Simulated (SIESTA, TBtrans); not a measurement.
# Transport through 13 atomic layers of ZnSe(001), Se-terminated, between Pd(100) leads (relaxed at zero bias, lead layers held), part 2 of 3

Which level of theory is enough for the transmission of 13 atomic layers of ZnSe(001), Se-terminated, between Pd(100) leads (relaxed at zero bias, lead layers held)? The current runs along the third cell vector; the first and last atoms are layers of the leads.

SIESTA 5.4.2 and TBtrans 5.4.2; PBE, numerical atomic orbitals (DZP), PseudoDojo norm-conserving files converted to PSML; other levels are named step by step (the session's first sound run).

So far. Step 2 (Relaxation with the leads held): The path lists 4 of the run's 5 geometries; the energy of the last one is missing from the table. From the first geometry to the last the energy changes by -0.144 eV. Step 3 (Bulk run of the lead): SIESTA lists orbital radii in bohr. The longest on the lead's atoms, 7.50 bohr, is 3.97 Å, so two such orbitals overlap up to 7.94 Å; the nearest atoms of layers two apart are 10.05 Å apart.

In doubt: a PseudoDojo file used here is known to give poor structures and forces, which bears on pressures, cells, forces and phonons.

**4. The junction at zero bias, case PBE, DZP, periodic**

This step: PBE, numerical atomic orbitals (DZP), PseudoDojo norm-conserving files converted to PSML; periodic run of the junction (SIESTA 5.4.2).

System of this step: 13 atomic layers of ZnSe(001), Se-terminated, between Pd(100) leads as built, then relaxed. The cell holds 39 atoms: 26 Pd, 7 Se and 6 Zn. Its edges and angles: a = 3.940 Å, b = 3.940 Å, c = 44.918 Å, α = 90.0°, β = 90.0°, γ = 90.0°. Regions: left electrode layer, 8 atoms (8 Pd); scattering region, 23 atoms (10 Pd, 7 Se and 6 Zn); right electrode layer, 8 atoms (8 Pd). The structure's axis is c.

The junction runs as a periodic cell, and its Hamiltonian is saved for the transmission.

Input file DEV.fdf:

```
SystemLabel DEV
NumberOfAtoms 39
NumberOfSpecies 3
%block ChemicalSpeciesLabel
  1 46 Pd
  2 34 Se
  3 30 Zn
%endblock ChemicalSpeciesLabel
LatticeConstant 1.0 Ang
%block LatticeVectors
  3.940000 0.000000 0.000000
  0.000000 3.940000 0.000000
  0.000000 0.000000 44.918038
%endblock LatticeVectors
AtomicCoordinatesFormat Ang
%block AtomicCoordinatesAndAtomicSpecies
  0.000000 0.000000 0.985000 1
  1.970000 1.970000 0.985000 1
  1.970000 0.000000 2.955000 1
  0.000000 1.970000 2.955000 1
  0.000000 0.000000 4.925000 1
  1.970000 1.970000 4.925000 1
  1.970000 0.000000 6.895000 1
  0.000000 1.970000 6.895000 1
  -0.000000 0.000000 8.886519 1
  1.970000 1.970000 8.824950 1
  1.970000 0.000000 10.752257 1
  0.000000 1.970000 10.915429 1
  -0.000000 -0.000000 12.601338 2
  1.970000 -0.000000 14.120191 3
  1.970000 1.970000 15.592176 2
  -0.000000 1.970000 17.062376 3
  -0.000000 0.000000 18.531033 2
  1.970000 -0.000000 20.002715 3
  1.970000 1.970000 21.474487 2
  0.000000 1.970000 22.946836 3
  0.000000 0.000000 24.416756 2
  1.970000 -0.000000 25.886268 3
  1.970000 1.970000 27.356105 2
  -0.000000 1.970000 28.827256 3
  0.000000 -0.000000 30.345772 2
  1.970000 -0.000000 32.032922 1
  0.000000 1.970000 32.195692 1
  0.000000 0.000000 34.060586 1
  1.970000 1.970000 34.123034 1
  1.970000 -0.000000 36.056996 1
  -0.000000 1.970000 36.050373 1
  0.000000 0.000000 38.023038 1
  1.970000 1.970000 38.023038 1
  1.970000 0.000000 39.993038 1
  0.000000 1.970000 39.993038 1
  0.000000 0.000000 41.963038 1
  1.970000 1.970000 41.963038 1
  1.970000 0.000000 43.933038 1
  0.000000 1.970000 43.933038 1
%endblock AtomicCoordinatesAndAtomicSpecies
XC.Functional GGA
XC.Authors PBE
PAO.BasisSize DZP
PAO.EnergyShift 0.01 Ry
PAO.SplitNorm 0.15
Mesh.Cutoff 300 Ry
ElectronicTemperature 300 K
Spin non-polarized
MaxSCFIterations 200
SCF.MustConverge true
SCF.DM.Tolerance 0.0001
SCF.H.Tolerance 0.001 eV
SCF.Mixer.Method Pulay
SCF.Mixer.Weight 0.05
SCF.Mixer.History 10
WriteMullikenPop 1
%block kgrid.MonkhorstPack
  8 0 0 0.0
  0 8 0 0.0
  0 0 2 0.0
%endblock kgrid.MonkhorstPack
%block TS.Elecs
  Left
  Right
%endblock TS.Elecs
%block TS.Elec.Left
  HS ELEC.TSHS
  DM-init bulk
  chemical-potential Left
  semi-inf-direction -A3
  electrode-position 1
  bulk true
  Eta 0.0001 eV
  Out-of-core false
  tbt.Out-of-core false
%endblock TS.Elec.Left
%block TS.Elec.Right
  HS ELEC.TSHS
  DM-init bulk
  chemical-potential Right
  semi-inf-direction +A3
  electrode-position end -1
  bulk true
  Eta 0.0001 eV
  Out-of-core false
  tbt.Out-of-core false
%endblock TS.Elec.Right
%block TS.ChemPots
  Left
  Right
%endblock TS.ChemPots
%block TS.ChemPot.Left
  mu V/2
  contour.eq
    begin
      C-Left
      T-Left
    end
%endblock TS.ChemPot.Left
%block TS.Contour.C-Left
  part circle
  from -150.0 eV + V/2 to -10 kT + V/2
  points 40
  method g-legendre
%endblock TS.Contour.C-Left
%block TS.Contour.T-Left
  part tail
  from prev to inf
  points 10
  method g-fermi
%endblock TS.Contour.T-Left
%block TS.ChemPot.Right
  mu -V/2
  contour.eq
    begin
      C-Right
      T-Right
    end
%endblock TS.ChemPot.Right
%block TS.Contour.C-Right
  part circle
  from -150.0 eV - V/2 to -10 kT - V/2
  points 40
  method g-legendre
%endblock TS.Contour.C-Right
%block TS.Contour.T-Right
  part tail
  from prev to inf
  points 10
  method g-fermi
%endblock TS.Contour.T-Right
TS.Elecs.Neglect.Principal true
TS.Contours.Eq.Pole 2.5 eV
%block TS.Contours.nEq
  neq
%endblock TS.Contours.nEq
%block TS.Contour.nEq.neq
  part line
  from -|V|/2 - 5 kT to |V|/2 + 5 kT
  delta 0.02 eV
  method mid-rule
%endblock TS.Contour.nEq.neq
Diag.ParallelOverK true
SaveElectrostaticPotential true
DM.UseSaveDM true
SolutionMethod diagon
TS.HS.Save true
```

The run is started by

```bash
$ OMP_NUM_THREADS=1 mpirun -n 4 siesta DEV.fdf > periodic.scf0.out
```

Output:

```text
[set-up: chosen lines alone; mixer, timer, moment and ruler lines and repeats of a warning are left out throughout]
                           *  WELCOME TO SIESTA  *
reinit: Reading from file DEV.fdf
reinit: System Label: DEV
Semicore shell(s) with  8 electrons included in the valence for Pd
Semicore shell(s) with 10 electrons included in the valence for Se
Semicore shell(s) with  8 electrons included in the valence for Zn
# WARNING: This information might be incomplete!
siesta: System type = bulk
initatomlists: Number of atoms, orbitals, and projectors:     39   734   702
redata: Spin configuration                          = none
redata: Mesh Cutoff                                 =   300.0000 Ry
redata: Max. number of SCF Iter                     =      200
Total number of electrons:   700.000000
siesta: k-grid: Number of k-points = 77
Attempting to read DM from file... Failed...
InitMesh: MESH = 48 x 48 x 480 = 1105920
InitMesh: Mesh cutoff (required, used) =   300.000   315.604 Ry
[...]
iscf     Eharris(eV)        E_KS(eV)     FreeEng(eV)     dDmax    Ef(eV) dHmax(eV)
   scf:    1   -62552.579443  -122933.179110  -122933.339544  1.346375 -1.176371**********
   scf:    2  3865058.769173  1065075.469547  1065075.456797378.014641  6.707685**********
   scf:    3  -485574.174027  -108688.878450  -108688.974047372.025776 -0.805305**********
   scf:    4  -134544.527042  -150826.900595  -150826.965515  5.814144 -3.043556352.962801
   scf:    5  -146301.000304  -151782.618986  -151782.700341  0.779306 -2.540655295.042636
   scf:    6  -148612.117517  -150915.227851  -150915.307904  0.511971 -2.402296383.392770
   scf:    7  -152181.587881  -152867.488233  -152867.608045  1.055086 -3.151017 57.210814
   scf:    8  -149735.791842  -151834.754326  -151834.836791  0.380566 -3.502552263.632105
   scf:    9  -152481.654261  -152194.941745  -152195.028967  0.099895 -3.569895221.768265
   scf:   10  -153146.448586  -152751.329612  -152751.440511  0.126224 -3.593460131.229241
   scf:   11  -147570.916856  -151616.925208  -151616.984574  0.406165 -3.323999316.747976
   scf:   12  -146377.702066  -149282.630663  -149282.681420  0.853566 -2.491003525.188808
   scf:   13  -142492.089621  -151128.542932  -151128.614800  0.892104 -4.062478329.089261
   scf:   14  -153063.706597  -152971.701098  -152971.833631  0.328695 -4.011345 66.147223
   scf:   15  -152638.981523  -152905.038234  -152905.164706  0.131129 -3.927589 91.253049
   scf:   16  -152135.792656  -152821.845974  -152821.970422  0.198236 -4.054146100.195842
   scf:   17  -153070.524136  -153033.290284  -153033.427309  0.131342 -4.018189 16.012041
   scf:   18  -153035.207072  -153036.469945  -153036.606489  0.044140 -4.125826  5.685857
   scf:   19  -153018.782161  -153029.644061  -153029.779994  0.035967 -4.122290 15.698235
   scf:   20  -153019.343700  -153032.211954  -153032.350908  0.059192 -4.135269 17.733195
   scf:   21  -153003.057808  -153028.437536  -153028.572944  0.032606 -4.128059 19.901365
   scf:   22  -153026.553402  -153027.553737  -153027.689963  0.008738 -4.150340 21.041268
   scf:   23  -152951.995824  -153017.848144  -153017.988061  0.073259 -4.033418 36.977616
   scf:   24  -153028.201624  -153036.766365  -153036.905410  0.055857 -4.000734  7.485070
   scf:   25  -153036.773174  -153037.044231  -153037.184387  0.026022 -3.988895  6.023281
   scf:   26  -153037.705031  -153038.048630  -153038.188972  0.014780 -4.018184  1.756219
   scf:   27  -153038.043060  -153038.085004  -153038.225264  0.008737 -4.016096  0.759678
   scf:   28  -153038.095483  -153038.091441  -153038.231969  0.002775 -4.016592  0.746024
   scf:   29  -153038.099939  -153038.099954  -153038.240846  0.003961 -4.019474  0.468874
   scf:   30  -153038.106035  -153038.105032  -153038.246067  0.001499 -4.020932  0.234073
   scf:   31  -153038.104701  -153038.105362  -153038.246892  0.003676 -4.029492  0.339938
   scf:   32  -153038.102874  -153038.105428  -153038.247563  0.004430 -4.041898  0.333383
   scf:   33  -153038.070809  -153038.096415  -153038.238552  0.002368 -4.043726  0.877803
   scf:   34  -153038.107235  -153038.107081  -153038.249616  0.002451 -4.050198  0.086123
   scf:   35  -153038.106523  -153038.106994  -153038.249787  0.001858 -4.057249  0.111867
   scf:   36  -153038.107215  -153038.107126  -153038.249959  0.000447 -4.058242  0.088655
   scf:   37  -153038.107252  -153038.107211  -153038.250028  0.000199 -4.057959  0.067663
   scf:   38  -153038.107234  -153038.107240  -153038.250098  0.000266 -4.058744  0.053483
   scf:   39  -153038.107244  -153038.107262  -153038.250143  0.000215 -4.059239  0.030102
   scf:   40  -153038.107294  -153038.107282  -153038.250170  0.000166 -4.059477  0.024664
   scf:   41  -153038.107270  -153038.107281  -153038.250195  0.000275 -4.060196  0.013769
   scf:   42  -153038.107326  -153038.107308  -153038.250218  0.000246 -4.060381  0.009208
   scf:   43  -153038.107319  -153038.107315  -153038.250225  0.000108 -4.060542  0.004538
   scf:   44  -153038.107304  -153038.107310  -153038.250226  0.000116 -4.060744  0.007809
   scf:   45  -153038.107296  -153038.107303  -153038.250228  0.000067 -4.060923  0.001426
   scf:   46  -153038.107303  -153038.107303  -153038.250228  0.000034 -4.060989  0.004235
   scf:   47  -153038.107301  -153038.107302  -153038.250228  0.000015 -4.061022  0.001817
   scf:   48  -153038.107302  -153038.107302  -153038.250228  0.000012 -4.061058  0.001187
   scf:   49  -153038.107304  -153038.107303  -153038.250229  0.000015 -4.061073  0.000965
SCF Convergence by DM+H criterion
max |DM_out - DM_in|         :     0.0000154427
max |H_out - H_in|      (eV) :     0.0009649911
SCF cycle converged after 49 iterations
[...]
siesta: E_KS(eV) =          -153038.1073
[...]
Max    0.091488    constrained
[...]
siesta: Final energy (eV):
siesta:  Band Struct. =  -24207.757507
siesta:       Kinetic =   62242.605774
siesta:       Hartree =  140167.441507
siesta:         Edftu =       0.000000
siesta:       Eso     =       0.000000
siesta:    Ext. field =       0.000000
siesta:         Exch. =  -21974.759995
siesta:         Corr. =   -1277.342729
siesta:     Bulk bias =       0.000000
siesta:   Exch.-corr. =  -23252.102724
siesta:  Ion-electron = -347026.216103
siesta:       Ion-ion =   14830.164243
siesta:       Ekinion =       0.000000
siesta: D3 dispersion =       0.000000
siesta:         Total = -153038.107303
siesta:         Fermi =      -4.061073
[...]
WARNING: BASIS_ENTHALPY and BASIS_HARRIS_ENTHALPY files are deprecated. They will be removed in future releases.
[...]
Job completed
Job completed
```

Wall time 28 min (4 MPI ranks of Arm Neoverse V1, shared host); peak memory 1.7 GiB.

This step gave:

| Item | Value |
| --- | --- |
| free energy | -153038.2502 eV |
| Fermi energy | -4.061 eV |
| orbitals | 734 |
| lead step | -0.003429 eV |

This run is periodic; the leads' self-energies come in only at the next step. Counted from each run's Fermi level, the end layer's on-site energies lie 0.0034 eV from those of the bulk electrode, a small step on average.

**5. Transmission at zero bias, case PBE, DZP, periodic**

This step: PBE, numerical atomic orbitals (DZP), PseudoDojo norm-conserving files converted to PSML; Hamiltonian of the periodic cell between leads' self-energies (TBtrans 5.4.2).

T(E) comes from the Green function of the saved Hamiltonian with both leads attached, energy by energy.

Input file TBT.fdf:

```
TS.Voltage 0 eV
TBT.HS DEV.TSHS
%block TBT.k
  14 0 0 0.0
  0 14 0 0.0
  0 0 1 0.0
%endblock TBT.k
%block TBT.Contour.line
  from -1.02 eV to 1.02 eV
  delta 0.04 eV
  method mid-rule
%endblock TBT.Contour.line
TBT.T.Bulk true
TBT.DOS.Gf true
TBT.T.Eig 0
TBT.Elecs.Eta 0.0001 eV
%include DEV.fdf
```

The run is started by

```bash
$ OMP_NUM_THREADS=1 mpirun -n 4 tbtrans TBT.fdf > periodic.tbt0.out
```

Output:

```text
[set-up: chosen lines alone; mixer, timer, moment and ruler lines and repeats of a warning are left out throughout]
                           *  WELCOME TO TBtrans  *
reinit: Reading from file TBT.fdf
reinit: System Label: DEV
tbt: Number of transport k-points = 100
tbt: Electronic temperature (reference)             =  300.0000 K
tbt: No applied bias
tbt:           >> Electrodes <<
tbt: >> Left
tbt:   Chemical shift                               =    0.000000 eV
tbt:   Electronic temperature                       =  300.000000 K
tbt:   Electrode self-energy imaginary Eta          =  0.1000E-03 eV
tbt: >> Right
tbt:   Chemical shift                               =    0.000000 eV
tbt:   Electronic temperature                       =  300.000000 K
tbt:   Electrode self-energy imaginary Eta          =  0.1000E-03 eV
ts:              >> TBtrans contour <<
 Left principal cell is perfect!
 Right principal cell is perfect!
Region (23): [A]-device
  [ 9 -- 31 ]
  [ 1 -- 8 ]
  [ 9 -- 14 ]
  [ 32 -- 39 ]
  [ 25 -- 31 ]
Region (5): [TRI] device region
tbt: [memory] sum of electrode and sparse: 14.708 MB
tbt: Estimated file size of DEV.TBT.nc: 14.349 MB
[...]
Currents (ensure entire Fermi function window):
Left -> Right, V [V] / I [A]:  0.00000     V /  0.00000     A
Left -> Right, V [V] / P [W]:  0.00000     V /  0.00000     W
```

Elapsed: 8.2 min, on 4 MPI ranks; peak memory 0.24 GiB.

Numbers from this step:

```
transmission at the Fermi level : 0.002000
open channels of the lead       : 3.163
conductance                     : 0.002162 G₀
conductance per area            : 1.08e12 S/m²
```

One spin. Transmission against energy, zero at the Fermi level:

```
energy (eV)  transmission
     -1.000        9.3e-4
     -0.960        8.8e-4
     -0.880        8.2e-4
     -0.840        7.8e-4
     -0.800        7.6e-4
     -0.720        7.7e-4
     -0.680        7.8e-4
     -0.640        7.9e-4
     -0.560        8.1e-4
     -0.520        8.1e-4
     -0.440        8.6e-4
     -0.400        9.5e-4
     -0.360       0.00101
     -0.280       0.00118
     -0.240       0.00132
     -0.200       0.00132
     -0.120       0.00186
     -0.080       0.00204
     -0.040       0.00194
      0.000       0.00200
      0.040       0.00198
      0.080       0.00483
      0.120       0.00236
      0.200       0.00129
      0.240       0.00316
      0.280       0.00102
      0.360       0.00153
      0.400       0.00187
      0.440       0.00239
      0.520       0.00347
      0.560       0.00430
      0.640       0.00628
      0.680       0.00727
      0.720       0.00821
      0.800        0.0106
      0.840        0.0127
      0.880        0.0157
      0.960        0.0234
      1.000        0.0257
```

At the mean Fermi level; k in fractions of b1, b2. Transmission by k, the first 40 of 100 rows:

```
      k1       k2    weight         t
 -0.4286        0    0.0102   6.42e-4
 -0.3571        0    0.0102   3.88e-4
 -0.2857        0    0.0102   6.51e-5
 -0.2143        0    0.0102   9.38e-4
 -0.1429        0    0.0102  0.003695
-0.07143        0    0.0102   0.05561
       0        0  0.005102   0.06275
     0.5        0  0.005102   5.88e-4
 -0.4286  0.07143    0.0102   4.10e-4
 -0.3571  0.07143    0.0102   7.29e-5
 -0.2857  0.07143    0.0102   6.23e-5
 -0.2143  0.07143    0.0102  0.001415
 -0.1429  0.07143    0.0102   2.75e-4
-0.07143  0.07143    0.0102   0.01412
       0  0.07143    0.0102   0.05741
 0.07143  0.07143    0.0102   0.01412
  0.1429  0.07143    0.0102   2.75e-4
  0.2143  0.07143    0.0102  0.001415
  0.2857  0.07143    0.0102   6.23e-5
  0.3571  0.07143    0.0102   7.29e-5
  0.4286  0.07143    0.0102   4.10e-4
     0.5  0.07143    0.0102   3.58e-4
 -0.4286   0.1429    0.0102   3.53e-5
 -0.3571   0.1429    0.0102   3.18e-5
 -0.2857   0.1429    0.0102   3.28e-5
 -0.2143   0.1429    0.0102   1.26e-4
 -0.1429   0.1429    0.0102   1.95e-4
-0.07143   0.1429    0.0102   3.16e-4
       0   0.1429    0.0102  0.003542
 0.07143   0.1429    0.0102   3.16e-4
  0.1429   0.1429    0.0102   1.95e-4
  0.2143   0.1429    0.0102   1.26e-4
  0.2857   0.1429    0.0102   3.28e-5
  0.3571   0.1429    0.0102   3.18e-5
  0.4286   0.1429    0.0102   3.53e-5
     0.5   0.1429    0.0102   1.56e-5
 -0.4286   0.2143    0.0102   6.43e-6
 -0.3571   0.2143    0.0102   1.65e-7
 -0.2857   0.2143    0.0102   1.71e-5
 -0.2143   0.2143    0.0102   3.02e-5
```

Mulliken DOS an atom, one spin over height of the atomic layer and energy from the Fermi level.

Ten even steps from '0' (0.00 states/eV) to '9' (1.72 states/eV), each cell a mean:
```
000000000000000000
100000000000000000
000000000000000000
000000000000000000
000000000000000000
100000000000000000
112000000000002110
000000000000000000
322000000000002246
431000000000001334
641000000000001456
751000000000001568
951000000000001589
851000000000001578
751000000000001566
641000000000001465
641000000000001455
641000000000001454
551000000000001554
651000000000001555
550000000000000554
550000000000000555
```
Columns: height of the atomic layer (Å) from 8.86 to 36.1 (not evenly spaced); rows upwards: energy from the Fermi level (eV) from -1 to 1.

One spin. Open channels of the lead against energy, zero at the Fermi level:

energy (eV), open channels of the lead and a bar from the least value:
```
   -1.000       4.45 ###########################
   -0.960       4.53 ############################
   -0.880       4.36 ##########################
   -0.840       4.28 ##########################
   -0.800       4.30 ##########################
   -0.720       4.36 ##########################
   -0.680       4.30 ##########################
   -0.640       4.51 ############################
   -0.560       4.42 ###########################
   -0.520       4.45 ###########################
   -0.440       4.55 ############################
   -0.400       4.77 ##############################
   -0.360       4.65 #############################
   -0.280       4.79 ##############################
   -0.240       4.61 ############################
   -0.200       4.65 #############################
   -0.120       4.61 ############################
   -0.080       4.26 ##########################
   -0.040       3.65 #####################
    0.000       3.16 ################
    0.040       2.69 #############
    0.080       2.27 #########
    0.120       1.98 #######
    0.200       1.68 ####
    0.240       1.47 ##
    0.280       1.19 
    0.360       1.19 
    0.400       1.23 
    0.440       1.31 #
    0.520       1.31 #
    0.560       1.29 #
    0.640       1.33 #
    0.680       1.33 #
    0.720       1.33 #
    0.800       1.33 #
    0.840       1.41 ##
    0.880       1.45 ##
    0.960       1.45 ##
    1.000       1.45 ##
```

One spin; device region. Table of density of states, device by energy, zero at the Fermi level; read off at these points:

```
energy (eV)  density of states, device (states/eV)
     -1.000                                   9.99
     -0.920                                   9.79
     -0.800                                   11.9
     -0.720                                   9.13
     -0.600                                   9.64
     -0.520                                   9.61
     -0.440                                   10.3
     -0.320                                   11.5
     -0.240                                   12.7
     -0.160                                   15.1
     -0.040                                   12.5
      0.000                                   11.0
      0.040                                   11.5
      0.160                                   6.90
      0.200                                   14.2
      0.240                                   4.20
      0.320                                   1.71
      0.400                                   3.31
      0.440                                   3.29
      0.520                                   1.62
      0.600                                   1.39
      0.720                                   1.30
      0.800                                   1.28
      0.920                                   1.51
      1.000                                   1.50
```

The conductance is 0.00216 G0. By hand: With G0 = 2e²/h = 77.48 µS, G = 0.00216 × 77.48 µS = 0.168 µS, a resistance of 5.97 MΩ a cell. Per area that is a resistance of 0.927 Ω µm². The largest transmission lies at normal incidence, 0.063.

(Part 2 of 3 ends here.)

[Logs are printed without paths, hosts, clocks, repeated set-up lines and the standing remarks that a program may print on its own settings, such as how far it seeks lower states.]

[Hosts, paths, dates, database ids (printed as entryN), source tags and the programs' standing remarks are cut or masked in the printed files.]

[The hand estimate by Mott's formula is printed only where it lies within 25 % of the full integral.]
